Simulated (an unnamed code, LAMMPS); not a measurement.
# A frame of liquid (Li,K)Br from 1100 K, run at 600 K (70 atoms): a short ab initio trajectory, part 2 of 2

How do the atoms of a frame of liquid (Li,K)Br from 1100 K, run at 600 K (70 atoms) move, and what local order do they keep?

unnamed code; Kohn-Sham DFT, RPBE, PAW (set soft_2), plane waves.

The cell: 21 Li, 14 K and 35 Br. The network of bonds at the start is that of the classical potential that made the cell. The cell was made at 1100 K but the dynamics is set to 600 K: the trajectory isn't one at 1100 K. The ion parameters were fitted for water, not for melts. Sampling is at Γ alone, for a cell whose shortest periodic width is 14 Å.

So far. Step 3 (Dynamics at 600 K): Over the second half of 138 fs the temperature averages 604 K with swings of 35 K r.m.s. From first frame to last Li has the largest mean square displacement, 0.71 Å² at the end; the farthest move is 1.59 Å. The run spans 0.14 ps, too short for its means to be equilibrium values.

## (4) Local order late in the run

The g(r) is a mean over the second half; what follows it is taken at the last frame.

Density 2.30 g/cm³, 35.93 Å³ an atom.

Mean of 15 frames. g(r), total and by pair (bins of 0.2 Å):

| r (Å) | total | Br-Br | Br-Li | Br-K | Li-Li | Li-K | K-K |
| --- | --- | --- | --- | --- | --- | --- | --- |
| 2.10 | 0.04 | 0.00 | 0.14 | 0.00 | 0.00 | 0.00 | 0.00 |
| 2.30 | 0.75 | 0.00 | 2.49 | 0.00 | 0.00 | 0.00 | 0.00 |
| 2.50 | 1.45 | 0.00 | 4.83 | 0.00 | 0.00 | 0.00 | 0.00 |
| 2.70 | 1.08 | 0.00 | 3.56 | 0.07 | 0.00 | 0.00 | 0.00 |
| 2.90 | 0.96 | 0.00 | 2.67 | 0.50 | 0.61 | 0.08 | 0.00 |
| 3.10 | 0.87 | 0.00 | 1.06 | 2.47 | 0.50 | 0.14 | 0.00 |
| 3.30 | 0.92 | 0.00 | 0.59 | 3.31 | 0.83 | 0.04 | 0.00 |
| 3.50 | 0.97 | 0.33 | 0.32 | 3.06 | 1.67 | 0.22 | 0.00 |
| 3.70 | 1.00 | 1.08 | 0.28 | 1.72 | 1.81 | 1.17 | 0.00 |
| 3.90 | 1.07 | 1.66 | 0.41 | 1.02 | 1.77 | 1.33 | 0.30 |
| 4.10 | 1.03 | 1.41 | 0.52 | 0.98 | 1.07 | 1.55 | 1.16 |
| 4.30 | 1.15 | 2.26 | 0.54 | 0.58 | 1.41 | 1.09 | 1.26 |
| 4.50 | 1.31 | 2.20 | 0.59 | 0.94 | 1.58 | 1.53 | 1.82 |
| 4.70 | 1.18 | 2.06 | 0.59 | 0.42 | 1.26 | 1.67 | 2.26 |
| 4.90 | 1.05 | 1.39 | 0.76 | 0.60 | 1.08 | 1.54 | 1.81 |
| 5.10 | 0.97 | 1.08 | 0.92 | 0.42 | 0.73 | 1.68 | 1.63 |
| 5.30 | 0.87 | 0.68 | 1.09 | 0.60 | 0.54 | 1.39 | 1.01 |
| 5.50 | 0.82 | 0.78 | 0.99 | 0.39 | 0.88 | 1.16 | 0.92 |
| 5.70 | 0.85 | 0.42 | 0.99 | 0.84 | 0.88 | 1.23 | 1.33 |
| 5.90 | 0.94 | 0.48 | 1.22 | 1.08 | 0.87 | 1.11 | 0.70 |
| 6.10 | 0.94 | 0.90 | 1.16 | 0.84 | 0.50 | 0.85 | 1.15 |
| 6.30 | 1.05 | 0.61 | 1.41 | 1.28 | 0.81 | 0.77 | 1.28 |
| 6.50 | 1.00 | 0.82 | 1.25 | 1.23 | 0.56 | 0.89 | 0.34 |
| 6.70 | 0.93 | 0.67 | 1.08 | 1.33 | 0.82 | 0.70 | 0.44 |

Bonds by pair of elements; cutoffs follow the first minimum of g(r), held within bounds set by covalent radii, and pairs that aren't listed don't count as bonded:

```csv
pair A-B,cutoff (Å),bonds,mean length (Å),spread (Å),shortest (Å),B about A,A about B
Br-Li,3.3,80,2.71,0.245,2.16,2.29,3.81
Br-K,3.88,62,3.38,0.223,2.80,1.77,4.43
```

The cutoff for Br-K falls short of the minimum of g(r), so counts run low and odd coordinations can be artefacts.

How many atoms have how many bonded neighbours:

| element | mean | 2 | 3 | 4 | 5 | 6 |
| --- | --- | --- | --- | --- | --- | --- |
| Br | 4.06 | 1 | 8 | 14 | 12 | 0 |
| K | 4.43 | 0 | 2 | 5 | 6 | 1 |
| Li | 3.81 | 0 | 5 | 15 | 1 | 0 |

Bond angles, per cent of each kind in bins of 5°:

| angle (°) | K-Br-Li | Br-Li-Br | Br-K-Br | Li-Br-Li | K-Br-K |
| --- | --- | --- | --- | --- | --- |
| 60–65 | 0.8 | 0.0 | 0.9 | 3.2 | 0.0 |
| 65–70 | 3.2 | 0.9 | 2.7 | 1.6 | 0.0 |
| 70–75 | 4.8 | 0.0 | 8.1 | 6.3 | 0.0 |
| 75–80 | 10.4 | 1.7 | 10.8 | 11.1 | 4.9 |
| 80–85 | 5.6 | 4.3 | 11.7 | 3.2 | 17.1 |
| 85–90 | 7.2 | 7.0 | 10.8 | 9.5 | 12.2 |
| 90–95 | 6.4 | 10.4 | 9.0 | 6.3 | 17.1 |
| 95–100 | 6.4 | 11.3 | 3.6 | 6.3 | 7.3 |
| 100–105 | 6.4 | 10.4 | 4.5 | 7.9 | 4.9 |
| 105–110 | 6.4 | 7.8 | 2.7 | 9.5 | 7.3 |
| 110–115 | 4.8 | 7.8 | 1.8 | 6.3 | 0.0 |
| 115–120 | 8.0 | 12.2 | 4.5 | 3.2 | 4.9 |
| 120–125 | 3.2 | 7.8 | 2.7 | 4.8 | 0.0 |
| 125–130 | 1.6 | 1.7 | 5.4 | 4.8 | 7.3 |
| 130–135 | 3.2 | 7.8 | 5.4 | 3.2 | 4.9 |
| 135–140 | 2.4 | 2.6 | 3.6 | 1.6 | 4.9 |
| 140–145 | 4.0 | 2.6 | 0.0 | 3.2 | 2.4 |
| 145–150 | 2.4 | 0.9 | 2.7 | 3.2 | 0.0 |
| 150–155 | 4.8 | 1.7 | 2.7 | 0.0 | 2.4 |
| 155–160 | 4.0 | 0.0 | 1.8 | 1.6 | 0.0 |
| 160–165 | 2.4 | 0.9 | 2.7 | 1.6 | 0.0 |
| 165–170 | 0.8 | 0.0 | 0.9 | 1.6 | 0.0 |
| 170–175 | 0.0 | 0.0 | 0.9 | 0.0 | 2.4 |
| 175–180 | 0.8 | 0.0 | 0.0 | 0.0 | 0.0 |

Bond angles (no mean is given where the spread exceeds 20°):

```csv
angle,count,mean (°),spread (°)
K-Br-Li,125,-,-
Br-Li-Br,115,110,18.1
Br-K-Br,111,-,-
Li-Br-Li,63,-,-
K-Br-K,41,-,-
```

Bond length by coordination (bonds to H left out):

| element | coordination | atoms | mean bond length (Å) |
| --- | --- | --- | --- |
| Br | 2 | 1 | 2.62 |
| Br | 3 | 8 | 2.85 |
| Br | 4 | 14 | 3.00 |
| Br | 5 | 12 | 3.07 |
| K | 3 | 2 | 3.25 |
| K | 4 | 5 | 3.37 |
| K | 5 | 6 | 3.44 |
| K | 6 | 1 | 3.25 |
| Li | 3 | 5 | 2.67 |
| Li | 4 | 15 | 2.70 |
| Li | 5 | 1 | 2.92 |

For some of the pairs, g(r) has its first main peak near 2.6 Å (Br-Li) and 3.3 Å (Br-K).

## (5) Single point at the last frame

The last frame is solved once more, with the analyses that the dynamics left out.

Input file input.yaml:

```yaml
crystal:
  lattice:
    - [13.5994, 0.0, 0.0]
    - [0.0, 13.5994, 0.0]
    - [0.0, 0.0, 13.5994]
  atoms:
    - { symbol: Li, position: [0.86737, 0.51848, 0.10255] }
    - { symbol: Li, position: [0.6753, 0.12806, 0.83806] }
    - { symbol: Li, position: [0.70563, 0.95691, 0.27616] }
    - { symbol: Li, position: [0.38881, 0.87933, 0.17894] }
    - { symbol: Li, position: [0.69784, 0.29763, 0.02942] }
    - { symbol: Li, position: [0.46014, 0.61842, 0.49916] }
    - { symbol: Li, position: [0.1631, 0.30072, 0.54121] }
    - { symbol: Li, position: [0.95729, 0.12903, 0.92626] }
    - { symbol: Li, position: [0.32896, 0.39998, 0.29651] }
    - { symbol: Li, position: [0.25023, 0.56084, 0.64685] }
    - { symbol: Li, position: [0.35966, 0.75708, 0.37763] }
    - { symbol: Li, position: [0.68748, 0.7312, 0.08986] }
    - { symbol: Li, position: [0.81815, 0.3038, 0.65384] }
    - { symbol: Li, position: [0.9415, 0.09399, 0.25734] }
    - { symbol: Li, position: [0.06973, 0.40109, 0.19432] }
    - { symbol: Li, position: [0.4666, 0.95094, 0.93976] }
    - { symbol: Li, position: [0.88682, 0.88163, 0.96447] }
    - { symbol: Li, position: [0.52657, 0.16229, 0.13854] }
    - { symbol: Li, position: [0.01766, 0.44478, 0.42803] }
    - { symbol: Li, position: [0.19419, 0.10814, 0.76397] }
    - { symbol: Li, position: [0.12367, 0.79276, 0.64699] }
    - { symbol: K, position: [0.52048, 0.9963, 0.5577] }
    - { symbol: K, position: [0.60671, 0.34809, 0.3526] }
    - { symbol: K, position: [0.32555, 0.28087, 0.02039] }
    - { symbol: K, position: [0.9359, 0.46524, 0.75229] }
    - { symbol: K, position: [0.16756, 0.96502, 0.02684] }
    - { symbol: K, position: [0.89975, 0.98769, 0.57591] }
    - { symbol: K, position: [0.51034, 0.52266, 0.04949] }
    - { symbol: K, position: [0.49638, 0.31034, 0.72316] }
    - { symbol: K, position: [0.2553, 0.04863, 0.33265] }
    - { symbol: K, position: [0.13083, 0.62522, 0.00154] }
    - { symbol: K, position: [0.79213, 0.7209, 0.72568] }
    - { symbol: K, position: [0.44823, 0.7382, 0.7552] }
    - { symbol: K, position: [0.73617, 0.63159, 0.416] }
    - { symbol: K, position: [0.00108, 0.81296, 0.32543] }
    - { symbol: Br, position: [0.47507, 0.7828, 0.05615] }
    - { symbol: Br, position: [0.22891, 0.82175, 0.23731] }
    - { symbol: Br, position: [0.45154, 0.57471, 0.31612] }
    - { symbol: Br, position: [0.07163, 0.23114, 0.27731] }
    - { symbol: Br, position: [0.72211, 0.40806, 0.1734] }
    - { symbol: Br, position: [0.972, 0.55757, 0.27639] }
    - { symbol: Br, position: [0.39761, 0.25346, 0.24218] }
    - { symbol: Br, position: [0.10709, 0.93737, 0.50152] }
    - { symbol: Br, position: [0.93553, 0.03095, 0.0737] }
    - { symbol: Br, position: [0.60803, 0.76828, 0.56358] }
    - { symbol: Br, position: [0.48981, 0.91734, 0.35565] }
    - { symbol: Br, position: [0.70415, 0.58704, 0.93767] }
    - { symbol: Br, position: [0.99369, 0.20589, 0.60455] }
    - { symbol: Br, position: [0.97711, 0.96425, 0.79778] }
    - { symbol: Br, position: [0.30359, 0.18389, 0.59265] }
    - { symbol: Br, position: [0.29947, 0.91743, 0.81122] }
    - { symbol: Br, position: [0.70145, 0.13157, 0.18817] }
    - { symbol: Br, position: [0.39391, 0.05161, 0.07078] }
    - { symbol: Br, position: [0.37189, 0.48614, 0.81984] }
    - { symbol: Br, position: [0.82433, 0.03749, 0.39125] }
    - { symbol: Br, position: [0.83402, 0.44481, 0.55546] }
    - { symbol: Br, position: [0.64415, 0.93827, 0.87846] }
    - { symbol: Br, position: [0.72557, 0.7918, 0.23746] }
    - { symbol: Br, position: [0.23976, 0.4706, 0.1494] }
    - { symbol: Br, position: [0.81286, 0.26835, 0.83123] }
    - { symbol: Br, position: [0.55565, 0.24434, 0.94646] }
    - { symbol: Br, position: [0.68248, 0.1343, 0.64503] }
    - { symbol: Br, position: [0.52305, 0.46791, 0.55325] }
    - { symbol: Br, position: [0.10227, 0.62368, 0.74485] }
    - { symbol: Br, position: [0.93677, 0.7338, 0.55396] }
    - { symbol: Br, position: [0.13769, 0.16434, 0.91607] }
    - { symbol: Br, position: [0.01274, 0.43318, 0.00573] }
    - { symbol: Br, position: [0.90972, 0.74112, 0.0342] }
    - { symbol: Br, position: [0.22294, 0.45495, 0.47937] }
    - { symbol: Br, position: [0.29447, 0.72368, 0.55543] }
kpoints:
  mp_grid: { grid: [1, 1, 1] }
hamiltonian:
  xc: rpbe
scf:
  occupations: { method: fixed }
output:
  forces: true
  stress: true
  populations: intrinsic
  dos:
    method: { smearing: { sigma: 0.15 } }
    de: 0.1
    projected: { site_lists: { Br: [Br], K: [K], Li: [Li] } }
  eigenvalues: true
  write_density: true
  write_potential: true
  volumetric_format: npy
  elf: true
```

On the command line:

```
$ dft run input.yaml --threads 4 --pin off --max-ram 8192MiB --backend cpu --events-out ev --progress --plain --runs-dir out
```

Numbers of over 12 decimals in the logs are rounded to 6 here.

The log of the run:

```text
[...]
Crystal: 70 atoms, lattice volume = 2515.123 Å³
Basis set: ecut = 420 eV, 49173 PW (Γ), exchange–correlation on 192×192×192 points (8 copies of the dense FFT grid, shifted against one another)
Bands: 287, of which v1, the nominal top of the filled ones, is band 217 counted from 1 (216 counted from 0)
Symmetry: 1 space group operations
[...]
k-points: 1
[...]
SCF iter   1: F=—  HF=-123640.595986 eV  |F-HF|=—  |Δ(HF+E_count)|=         —  Δρ=1.90e-3  dr2=1.41e-1  ethr=1.77e-3  ⟨swp⟩=5.0  Hψ=1036  notcnv=0  defer=63
[...]
SCF iter   7: F=-123640.578880 eV  HF=-123640.578880 eV  |F-HF|=9.54e-8  |Δ(HF+E_count)|=   1.23e-6  Δρ=1.11e-6  dr2=5.12e-8  ethr=2.30e-11  ⟨swp⟩=31.0  Hψ=3385  notcnv=0
SCF 1 converged in 7 iterations: F = -123640.578880 eV  dr2 = 5.12e-8
[...]
WARN: The input density's exchange-correlation potential varies sharply where the density is thin. Do not read a vacuum level from v_tot or v_xc, or from such a field of the output density. On a cell that repeats whose density bears no net charge and no dipole along the vacuum's axis use v_es (v_loc + v_h of the components); [...]
SCF converged after 7 iterations
Free energy (F): -123640.578880 eV
[...]
Internal energy: -123640.578880 eV  (E = F + TS)
E sigma→0 (E₀):  -123640.578880 eV
Fermi energy:    0.520991 eV
[...]
--- Forces (eV/Å), atoms counted from 1 ---
  atom   1  Li     0.11020935    -0.04682810    -0.13513731
  atom   2  Li     0.14458034    -0.22959864    -0.25873104
  atom   3  Li    -0.15614153     0.65387393     0.08628163
  atom   4  Li     0.48950975     0.09873474     0.03628109
  atom   5  Li     0.57726602    -0.00807987     0.21645021
  atom   6  Li     0.08458234     0.09426014    -0.03384908
  atom   7  Li    -0.03578435    -0.77803845     0.33044876
  atom   8  Li     0.03714402     0.02417000    -0.51274489
  atom   9  Li    -0.29389794     0.87558024     0.22173225
  atom  10  Li    -0.05614858    -0.12020936     0.09000276
  atom  11  Li    -0.02585821     0.08923275    -0.23524688
  atom  12  Li    -0.19792515    -0.23136181    -1.12516276
  atom  13  Li     0.00103207    -1.11169274    -0.27826760
  atom  14  Li    -0.30884592     0.35163990    -0.00451234
[...]
atom  69  Br    -0.60334981    -0.06974182    -0.10744401
  atom  70  Br     0.46743611    -0.18628667    -0.09433044
  max |Σ_I F_I| component: 1.66e-4 eV/Å
--- Stress (GPa, compression-positive) ---
        0.043016       0.082848       0.291880
        0.082847       0.463261       0.001741
        0.291880       0.001741       0.358782
  P = ⅓ Tr σ = 0.2884 GPa (2.884 kbar)
--- Band table (eV) ---
[...]
--- intrinsic populations: 70 sites ---
  site symbol       q [e]
     0     Li      2.3392
     1     Li      2.3449
     2     Li      2.3385
[...]
69     Br      7.6602
  spilling = 0.000000 (of n_electrons = 434.000000)
```

Run time: 29 s. Hardware: 4 threads of Arm Neoverse V2, shared host; peak memory 2.4 GiB.

The program notes that the exchange-correlation potential is rough where the density is thin.

Read from the output:

```
free energy                                      : -123640.5789 eV
free energy per atom                             : -1766.2940 eV/atom
SCF cycles                                       : 7
pressure                                         : 0.2884 GPa
r.m.s. force component                           : 0.3485 eV/Å
longest force                                    : 1.565 eV/Å
Fermi energy                                     : 0.521 eV
gap (highest filled to lowest empty level) : 3.309 eV
```

Length of the force by element:

```csv
element,coordination,atoms,mean length of the force (eV/Å),spread,least,most
Br,all,35,0.527,0.271,0.089,1.28
K,all,14,0.423,0.238,0.127,1.05
Li,all,21,0.580,0.368,0.131,1.56
```

Intrinsic-atomic-orbital charges by element:

| element | coordination | atoms | mean charge (e) | spread | least | most |
| --- | --- | --- | --- | --- | --- | --- |
| Br | all | 35 | -0.706 | 0.023 | -0.751 | -0.653 |
| K | all | 14 | 0.767 | 0.0143 | 0.727 | 0.786 |
| Li | all | 21 | 0.665 | 0.0161 | 0.639 | 0.703 |

States in the cell by windows of 1 eV, zero at the Fermi level; the larger projections on atomic orbitals stand beside the total:

```
from (eV)  to (eV)  total  Br p  Br s   K p
      -14      -13   67.1   0.1  34.0  30.1
      -13      -12   77.2   0.2  27.6  48.0
      -12      -11    6.1   0.0   0.6   5.4
      -11       -4    0.0   0.0   0.0   0.0
       -4       -3    2.2   2.0   0.0   0.0
       -3       -2   46.0  42.4   0.2   0.1
       -2       -1  102.0  98.1   0.2   0.1
       -1        0   58.7  57.5   0.1   0.1
        0        1    1.1   1.1   0.0   0.0
        1        3    0.0   0.0   0.0   0.0
        3        4    2.0   0.0   0.4   0.0
        4        5   17.0   1.3   1.2   0.0
```

With fixed occupations the program's Fermi level is the highest filled level; weight inside the gap is the broadening of levels at its edges.

Between -26 and -14 eV lie 4 more states.

The stored curve holds about 364 of the 434 electrons; the rest, give or take the few that broadening carries across the Fermi level, lie in deeper levels below its range.

The levels nearest the highest filled one (over half full), pooled over k-points and spins:

```csv
level less the highest filled one (eV),occupation
-0.421,2
-0.392,2
-0.326,2
-0.215,2
-0.203,2
0,2
3.31,0
4.25,0
4.35,0
4.42,0
4.55,0
4.58,0
```

Electrostatic potential energy in the ab plane at fractional z = 0.553, with atoms of Li and K and Br within 0.2 Å of it. With pseudopotentials it is smooth inside the atoms' cores, unlike the true potential.

Ten even steps from '0' (-56 eV) to '9' (7 eV), each cell a mean:
```
99876799999999999742247999999998632368
99743589999999999887788999999999876789
99987899999999999999999999999999999999
99999999999999999999998889999999999999
99999999998889999999962127999999998778
89999999962126999999830004899999972003
79999999830003899999973247999999960001
99999999973137999999999999999999986447
99999999998899998889999999999999999999
99999999999999998889999999999999999999
99999999999999999998999999999999999999
99999999999999999862248999999987789999
99999998889999999710005999999720027999
99999998889999999851137999999610017999
99999999999999999998899999999964479999
99998777899999999999999999999999999999
99998535899999999999999999999999999999
89998767899999999999999999999999999998
47999999986447999999999999999999999974
57999999983015999999999999999999999975
99999999997568999999999999999999999999
99999999999999999999999999999999999999
99999999999999999876678999999999887899
99999999999999998741137899999998632468
```
Columns run along a (13.6 Å; values clipped at the 3rd and 97th percentile), rows up along b (13.6 Å). Atoms in or near the plane, at fractional coordinates: Li at (0.16, 0.30), K at (0.52, 0.00), Br at (0.61, 0.77), Br at (0.83, 0.44), Br at (0.52, 0.47), Br at (0.94, 0.73), Br at (0.29, 0.72).

ELF in the ab plane at fractional z = 0.553, with atoms of Li and K and Br within 0.2 Å of it. It is the smooth field of the valence electrons, not physical close to the nuclei.

Ten even steps from '0' (0.00) to '9' (0.97), each cell a mean:
```
16888887510000003788887300000005888882
27888887520000001367652000000002578740
25788886200000000000012344210000011000
11367641012443200003578887641000234442
52011101368887620026886578861003688888
87300015887578851027872038862015786347
87510037881028862016887688751015885016
86300025887678851002577876410014788788
53000002578887520000012221000001356777
10000000012332100002221000000000001122
00000123321000013578876410001455532000
00001467887510037887688740016888887531
00013678888730047860048851037873378863
00014678888630037885578740047861168862
00002356776310014788887520037888887520
12100121121000001245543100014677753100
66510896012232100000100000000122100235
88850242167887641000000011110000014688
88873003788888874100002345543100047888
88862004788668875200014667765300036888
87630003688888863000013678775300003578
32100000257887620012200367764100000013
00123210002343100478863024531000366530
03678764100000003787787200100003888872
```
Columns run along a (13.6 Å), rows up along b (13.6 Å). Atoms in or near the plane, at fractional coordinates: Li at (0.16, 0.30), K at (0.52, 0.00), Br at (0.61, 0.77), Br at (0.83, 0.44), Br at (0.52, 0.47), Br at (0.94, 0.73), Br at (0.29, 0.72).

Mean intrinsic-atomic-orbital charges: Br -0.71, K +0.77, Li +0.67 e.

A closer look about Li17, which bears the longest force: 13 atoms, nearest first, numbered in the order of the input, with positions taken from that point.

| atom | x | y | z | distance (Å) | bonds | intrinsic-atomic-orbital charge (e) | Fx | Fy | Fz (eV/Å) |
| --- | --- | --- | --- | --- | --- | --- | --- | --- | --- |
| Li17 | 0.00 | 0.00 | 0.00 | 0.00 | 3 | 0.67 | -0.02 | 1.40 | -0.71 |
| Br68 | 0.31 | -1.91 | 0.95 | 2.16 | 4 | -0.72 | 0.39 | -1.13 | 0.47 |
| Br44 | 0.66 | 2.03 | 1.49 | 2.60 | 4 | -0.68 | 0.05 | -0.14 | 0.44 |
| Br49 | 1.23 | 1.12 | -2.27 | 2.81 | 3 | -0.71 | -0.21 | -0.30 | 0.57 |
| Li8 | 0.96 | 3.36 | -0.52 | 3.54 | 4 | 0.67 | 0.04 | 0.02 | -0.51 |
| Br57 | -3.30 | 0.77 | -1.17 | 3.59 | 2 | -0.70 | -0.04 | 0.22 | -0.10 |
| Li12 | -2.71 | -2.05 | 1.71 | 3.80 | 4 | 0.68 | -0.20 | -0.23 | -1.13 |
| K26 | 3.82 | 1.13 | 0.85 | 4.07 | 5 | 0.76 | -0.05 | -0.19 | -0.23 |
| K32 | -1.29 | -2.19 | -3.25 | 4.12 | 3 | 0.78 | -0.24 | 0.15 | 0.28 |
| Br58 | -2.19 | -1.22 | 3.71 | 4.48 | 3 | -0.70 | 0.31 | -0.23 | 0.65 |
| Br47 | -2.48 | -4.01 | -0.36 | 4.73 | 4 | -0.73 | 0.01 | 0.18 | 0.06 |
| Li2 | -2.88 | 3.35 | -1.72 | 4.74 | 4 | 0.66 | 0.14 | -0.23 | -0.26 |
| K31 | 3.32 | -3.49 | 0.50 | 4.84 | 4 | 0.78 | 0.13 | 0.14 | -0.11 |

The column of bonds counts only the pairs Br-Li within 3.30 Å, Br-K within 3.88 Å; other neighbours, such as metal atoms beside each other in a compound, aren't counted, and periodic images can show an atom twice.

## (6) What came out

```json
{
  "mean temperature, second half": "603.7 K",
  "temperature swing, second half": "35.07 K",
  "free energy per atom": "-1766.2940 eV/atom",
  "pressure": "0.2884 GPa",
  "r.m.s. force component": "0.3485 eV/Å",
  "gap (highest filled to lowest empty level)": "3.309 eV",
  "wall time of the 2 DFT runs": "23 min"
}
```

Over the second half of 138 fs the temperature averages 604 K with swings of 35 K r.m.s. The run spans 0.14 ps, too short for its means to be equilibrium values. Between filled and empty levels lie 3.31 eV (at Γ alone); a semilocal functional tends to put such gaps too low. In a disordered cell it changes from sample to sample and from frame to frame.

What to keep in mind: The pressure of a single frame lacks the kinetic term, about 0.23 GPa here.

[Logs are printed without paths, hosts, clocks, repeated set-up lines and the standing remarks that a program may print on its own settings, such as how far it seeks lower states.]

[Hosts, paths, dates, database ids (printed as entryN), source tags and the programs' standing remarks are cut or masked in the printed files.]
